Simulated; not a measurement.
# (AlP)3(BeTe)1 [001] superlattice, started as zinc blende: from the cell to its phonons

Task: relax (AlP)3(BeTe)1 [001] superlattice, started as zinc blende, then find its harmonic phonons.

Calculated with an electronic-structure code; DFT LDA, scalar-relativistic, plane waves, PAW.

Report form: the programs' logs are mostly left out.

The structure was built from a prototype and need not be the compound's stable phase.

In doubt: the program warns that the response may not be converged on this k-mesh (step 5), which bears on the force constants and all frequencies.

**1. Starting point**

The structure is orthorhombic, space group Pmm2 (No. 25). Conventional cell: a = 3.891 Å, b = 3.891 Å, c = 11.005 Å, α = 90.00°, β = 90.00°, γ = 90.00°. Al has 2 Te at 2.38 Å and 2 P at 2.38 Å nearest. Nearest to Al lie 4 P at 2.38 Å. Nearest to Be lie 2 P at 2.38 Å and 2 Te at 2.38 Å. Nearest to P lie 4 Al at 2.38 Å. Nearest to P lie 4 Al at 2.38 Å. Farther neighbours and most contacts between anions are not listed.

Structure file:

```cif
data_structure
_symmetry_space_group_name_H-M 'Pmm2'
_symmetry_Int_Tables_number 25
_cell_length_a 3.8909
_cell_length_b 3.8909
_cell_length_c 11.0050
_cell_angle_alpha 90.000
_cell_angle_beta 90.000
_cell_angle_gamma 90.000
_cell_volume 166.60
loop_
_atom_site_label
_atom_site_type_symbol
_atom_site_symmetry_multiplicity
_atom_site_Wyckoff_symbol
_atom_site_fract_x
_atom_site_fract_y
_atom_site_fract_z
_atom_site_occupancy
Al1 Al 1 a 0.00000 0.00000 0.00000 1
Al2 Al 1 d 0.50000 0.50000 0.25000 1
Al3 Al 1 a 0.00000 0.00000 0.50000 1
Be1 Be 1 d 0.50000 0.50000 0.75000 1
P1 P 1 c 0.50000 0.00000 0.12500 1
P2 P 1 b 0.00000 0.50000 0.37500 1
P3 P 1 c 0.50000 0.00000 0.62500 1
Te1 Te 1 b 0.00000 0.50000 0.87500 1
```

**2. Rough relaxation**

A rough relaxation comes first, because large forces or stress need no tight tolerances yet.

input.yaml reads:

```yaml
crystal:
  lattice:
    - [2.75125, 2.75125, 0.0]
    - [-2.75125, 2.75125, 0.0]
    - [0.0, 0.0, 11.005]
  atoms:
    - { symbol: Al, position: [0.0, 0.0, 0.0] }
    - { symbol: Al, position: [0.5, 0.5, 0.25] }
    - { symbol: Al, position: [0.0, 0.0, 0.5] }
    - { symbol: Be, position: [0.5, 0.5, 0.75] }
    - { symbol: P, position: [0.5, 1.0, 0.125] }
    - { symbol: P, position: [0.0, 0.5, 0.375] }
    - { symbol: P, position: [0.5, 1.0, 0.625] }
    - { symbol: Te, position: [0.0, 0.5, 0.875] }
kpoints:
  mp_grid: { grid: [6, 6, 2] }
hamiltonian:
  xc: lda
scf:
  occupations: { method: gaussian, width: 0.1 }
output:
  forces: true
  stress: true
  eigenvalues: true
relax:
  adjacent_minimum: "off"
  f_tol: 0.05
  max_steps: 80
  cell: { stress_tol: 0.5 }
```

Started as:

```bash
$ dft run input.yaml --threads 8 --pin off --max-ram 14336MiB --backend cpu --events-out ev --progress --plain --runs-dir out
```

Run time: 9.6 s. Hardware: 8 threads of Intel Xeon Platinum 8375C at 2.90GHz (Ice Lake), shared host; peak memory 0.67 GiB.

Step by step:

```csv
step,energy less that of the first step (eV),largest force component (eV/Å),pressure (GPa),volume (Å³)
1,0.0000,3.5517,0.16,166.60
2,-0.8908,0.9422,-0.91,165.61
3,-1.0124,0.1308,0.08,163.21
4,-1.0175,0.0249,-0.02,163.44
5*,-1.0168,0.0249,-0.03,163.44
```

Relaxation steps marked * repeat the geometry before them on a plane-wave basis chosen anew for their cell, so energy and pressure can jump there.

Forces are held to the 4 operations that the run works with; a distortion that breaks them can't arise in this run.

```csv
"conventional cell, symmetrised",before,after,change
a (Å),3.891,3.847,-1.1 %
b (Å),3.891,3.866,-0.6 %
c (Å),11.005,10.988,-0.2 %
volume (Å³/atom),20.83,20.43,-1.9 %
```

The atoms that moved most (Å, as changes of fractional coordinates times the final cell):

```csv
atom,dx,dy,dz,length
Be4,0.000,0.000,-0.341,0.341
Te8,0.000,0.000,-0.201,0.201
Al1,0.000,0.000,0.157,0.157
Al2,0.000,0.000,0.120,0.120
P5,0.000,0.000,0.095,0.095
Al3,0.000,0.000,0.073,0.073
P6,0.000,0.000,0.057,0.057
P7,0.000,0.000,0.040,0.040
```

Final coordinates:

```cif
data_structure
_symmetry_space_group_name_H-M 'P 1'
_symmetry_Int_Tables_number 1
_cell_length_a 3.8663
_cell_length_b 3.8473
_cell_length_c 10.9877
_cell_angle_alpha 90.000
_cell_angle_beta 90.000
_cell_angle_gamma 90.000
_cell_volume 163.44
loop_
_atom_site_label
_atom_site_type_symbol
_atom_site_fract_x
_atom_site_fract_y
_atom_site_fract_z
_atom_site_occupancy
Al1 Al 0.00000 0.00000 0.01426 1
Al2 Al 0.50000 0.50000 0.26088 1
Al3 Al 0.00000 0.00000 0.50668 1
Be4 Be 0.50000 0.50000 0.71897 1
P5 P 0.50000 0.00000 0.13365 1
P6 P 0.00000 0.50000 0.38016 1
P7 P 0.50000 0.00000 0.62867 1
Te8 Te 0.00000 0.50000 0.85672 1
```

This step gave:

```yaml
pressure: -0.02798 GPa
gap_on_the_k_mesh: 0.8720 eV
volume_per_atom: 20.43 Å³
direct_gap_on_mesh: 1.251 eV
```

In this step the volume went from 20.83 to 20.43 Å³/atom.

**3. Relaxation**

Harmonic phonons are second derivatives at a point where the forces vanish, and they are wanted at zero stress, so atoms and cell are relaxed first.

input.yaml reads:

```yaml
crystal:
  lattice:
    - [2.7338677723, 2.7338677723, 0.0]
    - [-2.7204642617, 2.7204642617, 0.0]
    - [0.0, 0.0, 10.9877400376]
  atoms:
    - { symbol: Al, position: [0.0, 0.0, 0.0142564035] }
    - { symbol: Al, position: [0.5, 0.5, 0.2608776225] }
    - { symbol: Al, position: [0.0, 0.0, 0.5066804404] }
    - { symbol: Be, position: [0.5, 0.5, 0.7189732734] }
    - { symbol: P, position: [0.5, 1.0, 0.1336526712] }
    - { symbol: P, position: [0.0, 0.5, 0.380161946] }
    - { symbol: P, position: [0.5, 1.0, 0.6286730187] }
    - { symbol: Te, position: [0.0, 0.5, 0.8567246242] }
kpoints:
  mp_grid: { grid: [6, 6, 2] }
hamiltonian:
  xc: lda
scf:
  occupations: { method: gaussian, width: 0.02 }
output:
  forces: true
  stress: true
  eigenvalues: true
relax:
  adjacent_minimum: "off"
  f_tol: 0.005
  max_steps: 80
  cell: { stress_tol: 0.05 }
```

The job ended after 14 s (8 threads; peak memory 0.67 GiB).

Little changed from the start: no atom moved by 0.005 Å and no cell edge by 0.1 %.

A gap read on the k-mesh alone can miss the band edges.

This step gave:

| Property | Result |
| --- | --- |
| pressure | -0.005365 GPa |
| gap on the k-mesh | 0.8646 eV |
| volume per atom | 20.42 Å³ |
| direct gap on mesh | 1.247 eV |

In this step the volume went from 20.43 to 20.42 Å³/atom.

**4. Relaxing to small forces for the phonons**

Phonons need a cell at rest on their own settings, so the relaxation is repeated with tight tolerances on forces and stress on the k mesh and occupations of the first response run.

input.yaml reads:

```yaml
crystal:
  lattice:
    - [2.7343357176, 2.7343357176, 0.0]
    - [-2.7198449186, 2.7198449186, 0.0]
    - [0.0, 0.0, 10.9843948731]
  atoms:
    - { symbol: Al, position: [0.0, 0.0, 0.0144062136] }
    - { symbol: Al, position: [0.5, 0.5, 0.2608448622] }
    - { symbol: Al, position: [0.0, 0.0, 0.5066762024] }
    - { symbol: Be, position: [0.5, 0.5, 0.7187998305] }
    - { symbol: P, position: [0.5, 1.0, 0.1337943394] }
    - { symbol: P, position: [0.0, 0.5, 0.3801581733] }
    - { symbol: P, position: [0.5, 1.0, 0.6287553147] }
    - { symbol: Te, position: [0.0, 0.5, 0.8565650638] }
kpoints:
  mp_grid: { grid: [8, 8, 2] }
hamiltonian:
  xc: lda
scf:
  occupations: { method: fixed }
output:
  forces: true
  stress: true
  eigenvalues: true
relax:
  adjacent_minimum: "off"
  f_tol: 0.001
  max_steps: 60
  cell: { stress_tol: 0.01 }
```

Run time: 14 s. Hardware: 8 threads; peak memory 0.73 GiB; 1.7 min of CPU time.

Little changed from the start: no atom moved by 0.005 Å and no cell edge by 0.1 %.

This step gave:

* pressure: 4.70e-5 GPa
* gap on the k-mesh: 0.8668 eV
* direct gap on mesh: 1.257 eV

The largest force component left is 0.55 meV/Å and the pressure is 0.000 GPa, within the tolerances set. The cell now holds 20.42 Å³/atom.

**5. Zone-centre response**

The zone centre is the only wavevector solved here; it holds the modes that light can see, as far as symmetry allows. The response to a homogeneous field gives the Born charges and the dielectric tensor, and its change with displacement the Raman tensors.

input.yaml reads:

```yaml
crystal:
  lattice:
    - [2.7328497382, 2.7328497382, 0.0]
    - [-2.718048293, 2.718048293, 0.0]
    - [0.0, 0.0, 10.9947854851]
  atoms:
    - { symbol: Al, position: [0.0, 0.0, 0.0143639906] }
    - { symbol: Al, position: [0.5, 0.5, 0.2608289606] }
    - { symbol: Al, position: [0.0, 0.0, 0.50668509] }
    - { symbol: Be, position: [0.5, 0.5, 0.7187921629] }
    - { symbol: P, position: [0.5, 1.0, 0.1337744766] }
    - { symbol: P, position: [0.0, 0.5, 0.3801707515] }
    - { symbol: P, position: [0.5, 1.0, 0.6287922619] }
    - { symbol: Te, position: [0.0, 0.5, 0.8565923057] }
kpoints:
  mp_grid: { grid: [8, 8, 2] }
hamiltonian:
  xc: lda
scf:
  occupations: { method: fixed }
output:
  eigenvalues: true
phonons:
  method: dfpt
  dielectric: true
  rigid_motions: translations
  raman: true
```

It took 7.8 min on 8 threads; peak memory 4.1 GiB.

Numbers from this step:

| Property | Result |
| --- | --- |
| sum-rule residual before enforcement | 4.98e-5 eV/Å² |
| miss of the charge sum rule | 0.001808 e |
| estimated error of the dielectric tensor | 0.03936 |
| estimated error of the Born charges | 0.01774 e |
| point group | mm2 |
| highest optical mode at the zone centre (no LO-TO term) | 576.1 cm⁻¹ |
| lowest optical zone-centre mode | 81.34 cm⁻¹ |
| mean high-frequency dielectric constant | 8.639 |
| largest Born charge (third of the trace) | 2.285 e |
| mean static dielectric constant | 10.79 |
| top of the zone-centre spectrum with the field | 583.7 cm⁻¹ |

Without the LO-TO term. Patterns of degenerate modes are one choice out of their space. Modes at Γ, with each element's share of the kinetic energy:

```csv
mode,frequency (cm⁻¹),symmetry,Al %,Be %,P %,Te %
1,0.0,acoustic,26,3,30,41
2,0.0,acoustic,26,3,30,41
3,0.0,acoustic,26,3,30,41
4,81.3,B2,24,3,25,48
5,82.6,B1,31,1,27,41
6,113.8,B2,49,0,47,4
7,116.1,B1,44,3,53,0
8,135.6,B2,51,0,47,2
9,148.2,B1,16,16,67,1
10,152.9,A1,24,0,28,48
11,213.8,A1,31,5,63,2
12,292.6,B1,83,0,1,17
13,305.6,A1,16,3,74,6
14,389.9,B2,17,70,9,4
15,393.4,B1,49,0,51,0
16,406.6,B1,52,0,48,0
17,414.1,A1,81,0,18,1
18,430.0,B2,36,19,44,1
19,437.2,B2,49,0,51,0
20,441.5,A1,54,9,36,0
21,453.7,A1,62,2,36,1
22,455.5,B2,49,5,45,0
23,506.0,A1,6,78,15,0
24,576.1,B1,0,77,23,0
```

Displacements in mode 4 (81.3 cm⁻¹), the largest set to 1:
```
Al1 -0.98 -0.98  0.00
Al2 -0.93 -0.93  0.00
Al3 -0.30 -0.30  0.00
Be4  0.84  0.84  0.00
P5  -1.00 -1.00  0.00
P6  -0.87 -0.87  0.00
P7  -0.18 -0.18  0.00
Te8  0.90  0.90  0.00
```

Displacements in mode 11 (213.8 cm⁻¹), the largest set to 1:
```
Al1  0.00  0.00 -0.57
Al2  0.00  0.00 -0.68
Al3  0.00  0.00  0.56
Be4  0.00  0.00  0.71
P5   0.00  0.00 -0.97
P6   0.00  0.00 -0.13
P7   0.00  0.00  1.00
Te8  0.00  0.00  0.12
```

Optical modes at the zone centre, without and with the macroscopic field of the longitudinal modes; each column is sorted by frequency, so a row need not hold one and the same mode. Modes with and without the field, by row:

```csv
rank among optical modes,no field (cm⁻¹),"q along (1, 0, 0) (cm⁻¹)","q along (0, 0, 1) (cm⁻¹)"
1,81.3,81.3,81.3
2,82.6,82.8,82.6
3,113.8,113.8,113.8
4,116.1,116.2,116.1
5,135.6,135.6,135.6
6,148.2,148.9,148.2
7,152.9,152.9,153.2
8,213.8,213.8,213.9
9,292.6,294.8,292.6
10,305.6,305.6,305.8
11,389.9,389.9,389.9
12,393.4,393.7,393.4
13,406.6,414.1,406.6
14,414.1,415.2,419.9
15,430,432.4,430
16,437.2,437.2,437.2
17,441.5,441.5,452.4
18,453.7,453.7,455.5
19,455.5,482.2,479.3
20,506,506,511.2
21,576.1,583.7,576.1
```

Born charge (rows field, columns displacement) (e), principal values of the symmetric part by kind of site:

```csv
atom,atoms with these values,low,middle,high,mean
Al1,1,2.09,2.20,2.30,2.20
Al2,1,2.20,2.28,2.30,2.26
Al3,1,2.27,2.28,2.30,2.28
Be4,1,1.31,1.42,1.42,1.38
P5,1,-2.29,-2.27,-2.26,-2.27
P6,1,-2.30,-2.27,-2.22,-2.26
P7,1,-2.40,-2.12,-2.01,-2.17
Te8,1,-1.72,-1.31,-1.20,-1.41
```

In full for P6:

```
-2.24  0.02  0.00
 0.02 -2.24  0.00
 0.00  0.00 -2.30
```

High-frequency dielectric tensor:

```
8.52 0.08 0.00
0.08 8.52 0.00
0.00 0.00 8.88
```

Static dielectric tensor (ions relaxed, fixed cell):

```
10.68 -0.17  0.00
-0.17 10.68  0.00
 0.00  0.00 10.99
```

Transverse modes. Infrared lines, with heights relative to the strongest:

```csv
position (cm⁻¹),relative intensity
81,0.0
83,0.2
114,0.0
116,0.2
136,0.0
148,1.4
153,0.3
214,0.1
293,8.6
306,0.5
390,0.5
393,3.8
407,63
414,33
430,14
437,0.1
442,70
454,6.5
456,100
506,5.8
576,33
```

Activity x (w_L - w)^4 (n + 1)/w, 532 nm, 300 K; the tensors are static ones, while 532 nm light lies above the computed direct gap, where resonance would change the heights; modes without the macroscopic field alone. Lines of the Raman spectrum (strongest = 100):

```csv
position (cm⁻¹),relative intensity
81,100
83,40
114,3.4
116,1.2
136,2.6
148,1.3
153,64
214,1.4
293,1.6
306,45
390,0.6
393,0.2
407,4.3
414,7.0
430,30
437,1.7
442,20
454,45
456,17
506,4.2
576,6.6
```

Static second-order susceptibility (pm/V), twice the coefficient d of second-harmonic generation. Second order susceptibility, by row:

```csv
field along,xx,yy,zz,yz,xz,xy
x,0,0,0,47.78,4.92,0
y,0,0,0,4.92,47.78,0
z,4.92,4.92,1.96,0,0,47.78
```

Before it was imposed, the acoustic sum rule was missed by 5.0e-5 eV/Å² and the charge sum rule by 0.0018 e. Small misses are needed for a sound result but don't prove that mesh and cutoff are converged. The lowest optical mode is real, 81.3 cm⁻¹.

The log warns of the k mesh: “the force constants stand on the 8×8×2 k-mesh, whose period is 10.48 times the interband length at k = (0.0000, 0.0000, 0.0000), direct gap 1.257 eV, under 14: take them and everything formed from them as unconverged”.

**6. Isotope substitution**

An isotope changes the mass and not the force constants, so no new electronic calculation is needed; the shifts show which modes move this element.

The same force constants with the mass of Te changed from 127.600 to 129.906 u (phonopy, no LO-TO term). Both lists are sorted by frequency; levels can cross, so a row need not hold one and the same mode. Modes under 3 cm⁻¹ are left out. Isotope shifts, by row:

```csv
q,rank,natural mass (cm⁻¹),changed mass (cm⁻¹)
0 0 0,4,81.34,80.99
0 0 0,5,82.6,82.3
0 0 0,6,113.8,113.8
0 0 0,7,116.1,116.1
0 0 0,8,135.6,135.6
0 0 0,9,148.2,148.2
0 0 0,10,152.9,152.2
0 0 0,11,213.8,213.8
0 0 0,12,292.6,292.2
0 0 0,13,305.6,305.4
0 0 0,14,389.9,389.7
0 0 0,15,393.4,393.3
0 0 0,16,406.6,406.6
0 0 0,17,414.1,414.1
0 0 0,18,430,430
0 0 0,19,437.2,437.2
0 0 0,20,441.5,441.5
0 0 0,21,453.7,453.7
0 0 0,22,455.5,455.5
0 0 0,23,506,506
0 0 0,24,576.1,576.1
```

A mode of this element alone would shift by -0.89 %. The highest zone-centre frequency without the field goes from 576.1 to 576.1 cm⁻¹ (+0.0 %). The product of the frequency ratios over all optical modes at Γ is 0.984; the product rule, (m/m′)^(3k/2) (M′/M)^(3/2) with k = 1 such atoms and M the mass of the cell, gives 0.984.

**7. Outcome**

```yaml
space_group_after_relaxation_within_0p01_a: Pmm2
volume_per_atom: 20.4 Å³
gap_on_the_k_mesh: 0.867 eV
highest_optical_mode_at_the_zone_centre_no_lo_to_term: 576 cm⁻¹
top_of_the_zone_centre_spectrum_with_the_field: 584 cm⁻¹
lowest_optical_zone_centre_mode: 81.3 cm⁻¹
mean_high_frequency_dielectric_constant: 8.64
mean_static_dielectric_constant: 10.8
largest_born_charge_third_of_the_trace: 2.28 e
imaginary_modes_at_gamma_the_only_wavevector_solved: none
```

In words: The structure is stable against zone-centre distortions, since no mode there is imaginary; runs at other wavevectors are not part of this account. Without the field, the optical modes at Γ span 81 to 576 cm⁻¹. The dispersion is not part of this account. The highest mode in this list at Γ, 576.1 cm⁻¹, is mostly motion of Be (77 % of the kinetic energy). With the macroscopic field of the longitudinal modes the top of the zone-centre spectrum lies at 584 cm⁻¹, against 576 cm⁻¹ without it. Lattice motion raises the mean dielectric constant from 8.639 to 10.79. The strongest infrared line is at 456 cm⁻¹. Averaged over orientations, the strongest Raman line at 532 nm and 300 K is at 81 cm⁻¹, among the modes without the field; their longitudinal partners can be Raman active too. The tensors are the static, non-resonant ones, while 532 nm light (2.33 eV) lies above the computed gap. With the field response the log warns that the k mesh is coarse for the force constants too, so the frequencies may not be converged. Spin-orbit coupling is left out, which can matter for the heavy elements here. The starting cell was built on a prototype and not taken from a measurement, so the phase need not exist. These are harmonic frequencies at zero temperature: anharmonic shifts, linewidths and thermal expansion are left out.

[Logs are printed without paths, hosts, clocks, repeated set-up lines and the standing remarks that a program may print on its own settings, such as how far it seeks lower states.]

[Hosts, paths, dates, database ids (printed as entryN), source tags and the programs' standing remarks are cut or masked in the printed files.]
